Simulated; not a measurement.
# Simulated STM of W2CCl2 MXene, 2 layers, AB, part 3 of 4

Wanted: filled- and empty-state images of W2CCl2 MXene, 2 layers, AB.

Plane-wave DFT, LDA, built-in PAW (the session's first sound run).

So far. Step 2 (Relaxing the slab): The lattice constant a goes from 3.125 to 2.996 Å.

### 3. Images and spectra (continued)

Level of this step: plane-wave DFT, LDA, built-in PAW; Tersoff-Hamann images.

Band density in the ca plane at fractional y = 0.667, with atoms of Cl and W and C within 0.2 Å of it.

Values in Å⁻³, 5 rows by 16 columns, each cell a mean:
```
0.00 0.00 0.00 0.00 0.00 0.00 0.01 0.01 0.11 0.11 0.04 0.07 0.02 0.04 0.02 0.01
0.00 0.00 0.00 0.00 0.00 0.00 0.02 0.02 0.07 0.09 0.04 0.13 0.04 0.02 0.01 0.01
0.00 0.00 0.00 0.00 0.00 0.00 0.05 0.06 0.03 0.05 0.09 0.21 0.12 0.01 0.00 0.00
0.00 0.00 0.00 0.00 0.00 0.00 0.05 0.05 0.03 0.05 0.11 0.20 0.16 0.01 0.00 0.00
0.00 0.00 0.00 0.00 0.00 0.00 0.03 0.04 0.05 0.08 0.05 0.18 0.05 0.02 0.01 0.01
```
Columns run along c (16.0 Å, from fractional 0.04 to 0.53 of the cell), rows up along a (3.0 Å). Atoms in or near the plane, at fractional coordinates: Cl at (0.26, 0.33), W at (0.39, 0.33).

Band density in the ca plane at fractional y = 0.667, with atoms of Cl and W and C within 0.2 Å of it.

Ten steps, logarithmic in the rise over the least value, from '0' (0.00 Å⁻³) to '9' (0.32 Å⁻³), each cell a mean:
```
00000000000000012333335898766567764456543223
00000000000000012233235898766567764456543223
00000000000000012455544688765678875445432223
00000000000000013577763577656789986433322122
00000000000000123677663567546899998631111112
00000000000000123676663466546999998631111112
00000000000000013577763577656789987533322122
00000000000000012456544688755678875445432223
```
Columns run along c (16.0 Å, from fractional 0.04 to 0.53 of the cell), rows up along a (3.0 Å). Atoms in or near the plane, at fractional coordinates: Cl at (0.26, 0.33), W at (0.39, 0.33).

By hand: a state at energy E under a flat barrier decays with κ = 0.512 √(barrier in eV) Å⁻¹. For the window at +1.2 V the mean barrier is 4.37 − (+0.60) = 3.77 eV, so κ = 1.00 Å⁻¹ for states at the zone centre; the fit gives 1.20 Å⁻¹. It is larger, as for states with momentum along the surface, which decay faster.

Over the biases and setpoints the corrugation runs from 0.0041 to 0.100 Å.

### 4. Another functional: hamiltonian.xc = "r2scan"

This step: plane-wave DFT, r2SCAN, built-in PAW; Tersoff-Hamann images, but for the change named below.

The geometry is kept and the functional is r2SCAN; other changes against the main runs: but for the change named below files and cutoff 420 → 500.

input.yaml

```yaml
crystal:
  lattice:
    - [2.9957264987, 0.0, 0.0]
    - [-1.4978632493, 2.5943752506, 0.0]
    - [0.0, 0.0, 32.9039687517]
  atoms:
    - { symbol: Cl, position: [0.3333333333, 0.6666666667, 0.2583275004] }
    - { symbol: W, position: [0.6666666667, 0.3333333333, 0.3154396331] }
    - { symbol: C, position: [0.0, 0.0, 0.3533182248] }
    - { symbol: W, position: [0.3333333333, 0.6666666667, 0.3911944395] }
    - { symbol: Cl, position: [0.6666666667, 0.3333333333, 0.4483191767] }
    - { symbol: Cl, position: [0.6666666667, 0.3333333333, 0.5516808233] }
    - { symbol: W, position: [0.0, 0.0, 0.6088055605] }
    - { symbol: C, position: [0.3333333333, 0.6666666667, 0.6466817752] }
    - { symbol: W, position: [0.6666666667, 0.3333333333, 0.6845603669] }
    - { symbol: Cl, position: [0.0, 0.0, 0.7416724996] }
kpoints:
  mp_grid: { grid: [24, 24, 1] }
hamiltonian:
  xc: r2scan
scf:
  occupations: { method: fermi_dirac, width: 0.05 }
  convergence: { dr2_threshold: 1.0e-09 }
  n_extra_bands: 18
efield:
  axis: 3
  dipole_correction: true
  ramp_position: 0.97
  ramp_width: 0.06
output:
  band_densities: [{ e_range: [-2.0, 0] }, { e_range: [0, 2.0] }]
  write_potential: true
  write_density: true
  volumetric_format: npy
```

Command:

```
> dft run input.yaml --threads 4 --pin off --max-ram 6144MiB --backend cpu --events-out ev --progress --plain --runs-dir out
```

Numbers of over 12 decimals in the logs are rounded to 6 here.

Log:

```text
[...]
Crystal: 10 atoms, lattice volume = 255.731 Å³
Basis set: ecut = 500 eV, 6599 PW (Γ), exchange–correlation on 96×96×960 points (64 copies of the dense FFT grid, shifted against one another)
Bands: 64, of which v1, the nominal top of the filled ones, is band 46 counted from 1 (45 counted from 0)
Symmetry: 6 space group operations
k-points: 61 of 576 (time reversal used)
[...]
SCF iter   1: F=—  HF=-46426.600709 eV  |F-HF|=—  |Δ(HF+E_count)|=         —  Δρ=9.63e-3  dr2=5.72e-1  dr2_τ=5.94e-1  ethr=1.77e-3  p=0.000 e·Å  D=1.22e-13 V/Å  ΔV_dip=-0.00 eV  dr2_dipole=6.80e-9  V_vac-E_F(+/−)=4.97/4.97 eV  ⟨swp⟩=8.4  Hψ=20555  notcnv=0  defer=152
[...]
SCF iter  13: F=-46426.799942 eV  HF=-46426.799942 eV  |F-HF|=8.29e-10  |Δ(HF+E_count)|=  1.60e-10  Δρ=6.52e-8  dr2=5.42e-10  dr2_τ=1.37e-12  ethr=1.00e-12  p=0.000 e·Å  D=1.05e-7 V/Å  ΔV_dip=-0.00 eV  dr2_dipole=3.32e-10  V_vac-E_F(+/−)=4.14/4.14 eV  ⟨swp⟩=3.1  Hψ=8822  notcnv=0
SCF 1 converged in 13 iterations: F = -46426.799942 eV  dr2 = 5.42e-10
[...]
SCF converged after 13 iterations
an eigenvalue changed by more than its tolerance at an iteration that met the thresholds in force, so the SCF went on 2 times, its first undamped step at iteration 11: the last check found none over its tolerance
Free energy (F): -46426.799942 eV
[...]
Internal energy: -46426.764424 eV  (E = F + TS)
E sigma→0 (E₀):  -46426.782183 eV
Entropy (-TS):   -0.035518 eV (-3.552 meV/atom)
Fermi energy:    7.009622 eV
Dipole field:    D = -0.000022 V/Å  (p = -0.000030 e·Å, saw-weighted, corrected)
Work function:   Φ+ = 4.1379 eV   Φ− = 4.1371 eV
[...]
--- Band table (eV; the first three rows and the last of 61) ---
  k-point 0: bands = [... 42 lower, 5.1334, 5.1334, 5.1378, 5.1378, 7.3261, 7.3261, 7.3403, 7.3403, ... 14 higher]
  k-point 1: bands = [... 42 lower, 5.1061, 5.1131, 5.1985, 5.2043, 7.1997, 7.2249, 7.2886, 7.3011, ... 14 higher]
  k-point 2: bands = [... 42 lower, 4.9924, 5.0096, 5.3552, 5.3622, 6.9819, 7.0363, 7.2700, 7.2843, ... 14 higher]
  k-point 60: bands = [... 42 lower, 6.4469, 6.5599, 6.5599, 6.6744, 6.7901, 6.7901, 8.2372, 8.2461, ... 14 higher]
--- Band densities, each state counted as filled ---
  window                                       electrons  max residual (eV)  cut levels
  e_range: [-2, 0]                              7.152778             2.2e-6           0
  e_range: [0, 2]                              12.791667             4.5e-4           0
```

Wall time 73 s (4 threads of Arm Neoverse V2, shared host); peak memory 2.1 GiB.

Numbers from this step:

| Property | Result |
| --- | --- |
| energy at zero smearing | -46426.7822 eV |
| work function, upper face | 4.138 eV |
| dipole along the normal | -3.05e-5 e·Å |
| decay constant at -2 V | 1.276 Å⁻¹ |
| decay constant at +2 V | 1.156 Å⁻¹ |

Tip height over the top atom over a1 and a2. Constant current at the density 6.150e-05 e/Å^3, sample bias -2 V.

Ten even steps from '_' (2.964 Å) to '@' (3.043 Å):
```
@@@@@@%%##****++==----::::----==++****##%%@@@@@@
@@@@%%%%##**++==----::::::----==++**##%%%%@@@@@@
%%%%%%##**++====----::::----====++**##%%%%%%@@@@
%%####**++++==------::------==++++**####%%%%%%%%
##****++++==------::::------==++++****##########
****++====------::::::------====++********##****
++++====------::::::::------====++++++++****++++
====--------::::::::::--------========++++++====
----------::::::::::::--------------========----
----::::::::::::::::::::::----------------------
::::::::------------::::::::::::::::::::::::::::
::::::--------------::::::::::..............::::
::--------------------::::......________......::
------==========------::::....__________....::::
--======++++======----::....____________....::--
==++++++++++++++==----::..______________..::----
++************++==----::..____________..::----==
****######****++====--::..__________..::--====++
####%%%%####**++++==--::..________..::--==++++**
%%%%%%%%%%##****++==--::..........::--==++****##
%%@@@@%%%%####**++==--::........::--==++**####%%
@@@@@@@@%%##**++==----::::..::::----==++**##%%@@
@@@@@@@@%%##**++==----::::::::----==++**##%%@@@@
@@@@@@%%%%##**++==----::::::----==++**##%%%%@@@@
```
Columns: a1 from 0 to 0.958; rows upwards: a2 from 0 to 0.958.

Tip height over the top atom over a1 and a2. Constant current at the density 1.264e-04 e/Å^3, sample bias +2 V.

Ten even steps from '_' (2.942 Å) to '@' (3.036 Å):
```
@@@@@@%%%%##****++====----====++****##%%%%@@@@@@
@@@@%%%%##**++====----------====++**##%%%%@@@@@@
@@%%%%##**++==----::::::::----==++**##%%%%@@@@@@
%%%%##**++==--::::......::::--==++**##%%%%@@@@@@
%%##**++==--::....____....::--==++**##%%%%%%%%%%
##**++==--::....______....::--==++**##%%%%%%%%%%
****==--::....________....::--==****####%%%%####
**++==--::..__________..::--==++****##########**
++==--::..____________..::--==++**############**
++==--::..__________..::--==++++**##########**++
==----::............::----==++****########****++
==----::::......::::----==++****##########****++
====----::::::::----====++++****########****++++
++====----------====++++******##########******++
++++============++++++******############******++
****++++++++++**********##################******
******************############################**
################################################
%%%%%%%%%%%%%%################################%%
%%%%%%%%%%%%%%%%##########******##########%%%%%%
@@@@@@@@@@%%%%%%######************######%%%%%%@@
@@@@@@@@@@%%%%######******++******######%%%%@@@@
@@@@@@@@@@%%%%##****++++++++++++****##%%%%@@@@@@
@@@@@@@@%%%%##****++++======++++****##%%%%@@@@@@
```
Columns: a1 from 0 to 0.958; rows upwards: a2 from 0 to 0.958.

The work function comes to 4.14 eV, -0.24 eV from the first level.

### 5. Another functional: hamiltonian.xc = "rpbe"

This step: plane-wave DFT, RPBE, built-in PAW; Tersoff-Hamann images, but for the change named below.

The geometry is kept and the functional is RPBE; other changes against the main runs: but for the change named below files.

Changes to input.yaml since step 4:

```diff
@@ -19,3 +19,3 @@
 hamiltonian:
-  xc: r2scan
+  xc: rpbe
 scf:
```

Log:

```text
[...]
Crystal: 10 atoms, lattice volume = 255.731 Å³
Basis set: ecut = 420 eV, 4849 PW (Γ)
Bands: 64, of which v1, the nominal top of the filled ones, is band 46 counted from 1 (45 counted from 0)
Symmetry: 6 space group operations
k-points: 61 of 576 (time reversal used)
[...]
SCF iter   1: F=—  HF=-46426.483217 eV  |F-HF|=—  |Δ(HF+E_count)|=         —  Δρ=9.00e-3  dr2=7.19e-1  ethr=1.77e-3  p=0.000 e·Å  D=2.03e-13 V/Å  ΔV_dip=-0.00 eV  dr2_dipole=5.91e-7  V_vac-E_F(+/−)=4.81/4.81 eV  ⟨swp⟩=8.0  Hψ=19620  notcnv=0  defer=87
[...]
SCF iter   9: F=-46426.395194 eV  HF=-46426.395194 eV  |F-HF|=2.91e-11  |Δ(HF+E_count)|=   1.25e-9  Δρ=3.19e-7  dr2=3.37e-10  ethr=1.09e-12  p=0.000 e·Å  D=9.77e-10 V/Å  ΔV_dip=-0.00 eV  dr2_dipole=7.51e-15  V_vac-E_F(+/−)=3.95/3.95 eV  ⟨swp⟩=14.4  Hψ=16408  notcnv=0
SCF 1 converged in 9 iterations: F = -46426.395194 eV  dr2 = 3.37e-10
[...]
SCF converged after 9 iterations
Free energy (F): -46426.395194 eV
[...]
Internal energy: -46426.358079 eV  (E = F + TS)
E sigma→0 (E₀):  -46426.376637 eV
Entropy (-TS):   -0.037115 eV (-3.711 meV/atom)
Fermi energy:    7.183383 eV
Dipole field:    D = 0.000000 V/Å  (p = 0.000000 e·Å, saw-weighted, corrected)
Work function:   Φ+ = 3.9514 eV   Φ− = 3.9514 eV
[...]
--- Band table (eV; the first three rows and the last of 61) ---
  k-point 0: bands = [... 42 lower, 5.4001, 5.4001, 5.4041, 5.4041, 7.4584, 7.4584, 7.4725, 7.4725, ... 14 higher]
  k-point 1: bands = [... 42 lower, 5.3805, 5.3871, 5.4681, 5.4736, 7.3471, 7.3730, 7.4364, 7.4496, ... 14 higher]
  k-point 2: bands = [... 42 lower, 5.2806, 5.2974, 5.6243, 5.6312, 7.1406, 7.1950, 7.4267, 7.4413, ... 14 higher]
  k-point 60: bands = [... 42 lower, 6.6562, 6.7707, 6.7707, 6.8787, 6.9287, 6.9287, 8.4402, 8.4482, ... 14 higher]
--- Band densities, each state counted as filled ---
  window                                       electrons  max residual (eV)  cut levels
  e_range: [-2, 0]                              7.486111             5.4e-6           0
  e_range: [0, 2]                              13.156250             4.5e-4           0
```

Run time: 32 s. Hardware: 4 threads; peak memory 1.4 GiB; 2.1 min of CPU time.

This step gave:

- energy at zero smearing: -46426.3766 eV
- work function, upper face: 3.951 eV
- dipole along the normal: 1.47e-7 e·Å
- decay constant at -2 V: 1.214 Å⁻¹
- decay constant at +2 V: 1.100 Å⁻¹

Tip height over the top atom over a1 and a2. Constant current at the density 9.234e-05 e/Å^3, sample bias -2 V.

Ten even steps from '_' (2.961 Å) to '@' (3.046 Å):
```
@@@@@@%%%%##**++==--::::::::--==++**##%%%%@@@@@@
@@@@%%%%##**++==----::::::----==++**##%%%%@@@@@@
@@%%%%##**++++==----::::----==++++**##%%%%@@@@@@
%%%%##****++==----::::::----==++****##%%%%%%%%%%
####**++++==----::::::::----==++++**######%%%%##
****++++==----::::::::::----==++++******######**
++++====----::::::::::::----====++++++********++
====------::::::::::::::------======++++++++++==
--------::::::::::::::::--------================
--::::::::::::::::::::::::::--------------------
::::::::::::::::::::::::::::::::::::::::::::::::
::::::--------------::::::::::..............::::
::::----------------::::::......________......::
------==========------::::....__________....::::
--====++++++++====----::....____________....::--
==++++++**++++++====--::..______________..::--==
++************++====--::..____________..::--====
**##########**++++==--::..__________..::--==++++
##%%%%%%%%##****++==--::..________..::--==++****
%%%%%%%%%%####**++==--::..........::--==++**####
@@@@@@@@%%%%##**++==--::........::--==++**##%%%%
@@@@@@@@%%%%##**++==--::::..::::--==++**##%%%%@@
@@@@@@@@%%##**++====--::::::::--====++**##%%@@@@
@@@@@@@@%%##**++==----::::::----==++**##%%@@@@@@
```
Columns: a1 from 0 to 0.958; rows upwards: a2 from 0 to 0.958.

Tip height over the top atom over a1 and a2. Constant current at the density 1.924e-04 e/Å^3, sample bias +2 V.

Ten even steps from '0' (2.93 Å) to '9' (3.05 Å):
```
999887665443344566788999
998876554333334556788999
988765433222233456788999
887654322111223456788999
876543211111123456788888
765432110001123456788888
665321100001123566778877
654321000001234566777776
543211000011234566777766
443211000112344566676665
433211111123345566666655
433221112233455666666655
443322223344555666666555
444333334445556666666555
555444455555666666666655
665555566666666666666666
666666666666666666666666
777777777766666666666777
888888877776666666677778
888888887766666666677888
999998887766655666778889
999998877665555566778899
999998876655555566788999
999988766544444566788999
```
Columns: a1 from 0 to 0.958; rows upwards: a2 from 0 to 0.958.

The work function comes to 3.95 eV, -0.42 eV from the first level.

### 6. A changed input

This step: plane-wave DFT, LDA, built-in PAW; Tersoff-Hamann images.

A run with a changed input: it repeats the earlier run that gave the images with kpoints.mp_grid.grid from [24, 24, 1] to [6, 6, 1]; its output block differs too.

Changes to input.yaml since step 5:

```diff
@@ -17,5 +17,5 @@
 kpoints:
-  mp_grid: { grid: [24, 24, 1] }
+  mp_grid: { grid: [6, 6, 1] }
 hamiltonian:
-  xc: rpbe
+  xc: lda
 scf:
```

Log:

```text
[...]
Crystal: 10 atoms, lattice volume = 255.731 Å³
Basis set: ecut = 420 eV, 4849 PW (Γ)
Bands: 64, of which v1, the nominal top of the filled ones, is band 46 counted from 1 (45 counted from 0)
Symmetry: 6 space group operations
k-points: 7 of 36 (time reversal used)
[...]
SCF iter   1: F=—  HF=-45182.727772 eV  |F-HF|=—  |Δ(HF+E_count)|=         —  Δρ=1.24e-2  dr2=1.48e0  ethr=1.77e-3  p=0.000 e·Å  D=2.03e-13 V/Å  ΔV_dip=-0.00 eV  dr2_dipole=2.22e-5  V_vac-E_F(+/−)=5.45/5.45 eV  ⟨swp⟩=8.0  Hψ=2232  notcnv=0  defer=4
[...]
SCF iter  10: F=-45182.540378 eV  HF=-45182.540378 eV  |F-HF|=4.00e-10  |Δ(HF+E_count)|=  2.33e-10  Δρ=2.85e-7  dr2=6.49e-10  ethr=1.09e-12  p=0.000 e·Å  D=3.11e-8 V/Å  ΔV_dip=-0.00 eV  dr2_dipole=1.25e-13  V_vac-E_F(+/−)=4.56/4.56 eV  ⟨swp⟩=13.9  Hψ=1818  notcnv=0
SCF 1 converged in 10 iterations: F = -45182.540378 eV  dr2 = 6.49e-10
[...]
SCF converged after 10 iterations
Free energy (F): -45182.540378 eV
[...]
Internal energy: -45182.481924 eV  (E = F + TS)
E sigma→0 (E₀):  -45182.511151 eV
Entropy (-TS):   -0.058454 eV (-5.845 meV/atom)
Fermi energy:    6.570943 eV
Dipole field:    D = 0.000000 V/Å  (p = 0.000001 e·Å, saw-weighted, corrected)
Work function:   Φ+ = 4.5570 eV   Φ− = 4.5570 eV
[...]
--- Band table (eV; the first three rows and the last of 7) ---
  k-point 0: bands = [... 42 lower, 4.9734, 4.9734, 4.9777, 4.9777, 7.0237, 7.0237, 7.0391, 7.0391, ... 14 higher]
  k-point 1: bands = [... 42 lower, 4.6998, 4.7928, 5.6940, 5.7006, 6.3016, 6.4323, 7.0355, 7.0642, ... 14 higher]
  k-point 2: bands = [... 42 lower, 6.0376, 6.1039, 6.4842, 6.6034, 7.0589, 7.2187, 7.3858, 7.3961, ... 14 higher]
  k-point 6: bands = [... 42 lower, 6.2390, 6.3611, 6.3611, 6.4610, 6.4610, 6.4772, 8.0056, 8.0157, ... 14 higher]
--- Band densities, each state counted as filled ---
  window                                       electrons  max residual (eV)  cut levels
  e_range: [-2, 0]                              8.444444             4.0e-6           0
  e_range: [0, 2]                              12.000000             3.5e-4           0
```

The job ended after 3.8 s (4 threads; peak memory 0.73 GiB; 14 s of CPU time).

```tsv
quantity	this run	earlier run	difference
work function, upper face (eV)	4.557	4.373	0.18
decay constant at -2 V (Å⁻¹)	1.280	1.275	0.0048
corrugation at -2 V, setpoint from 3 Å (Å)	0.08375	0.07119	0.013
decay constant at +2 V (Å⁻¹)	1.189	1.167	0.022
corrugation at +2 V, setpoint from 3 Å (Å)	0.08616	0.09131	-0.0052
```

What moves beyond 0.01 in its unit (for the dipole 0.5 % and 5e-5 e·Å, for corrugations under 0.1 Å a tenth of their size): work function, upper face (+0.184 eV), decay constant at +2 V (+0.0224 Å⁻¹) and corrugation at -2 V, setpoint from 3 Å (+0.0126 Å).

The change shows in the results, which are not taken further.

(Part 3 of 4 ends here.)

[Logs are printed without paths, hosts, clocks, repeated set-up lines and the standing remarks that a program may print on its own settings, such as how far it seeks lower states.]

[Hosts, paths, dates, database ids (printed as entryN), source tags and the programs' standing remarks are cut or masked in the printed files.]
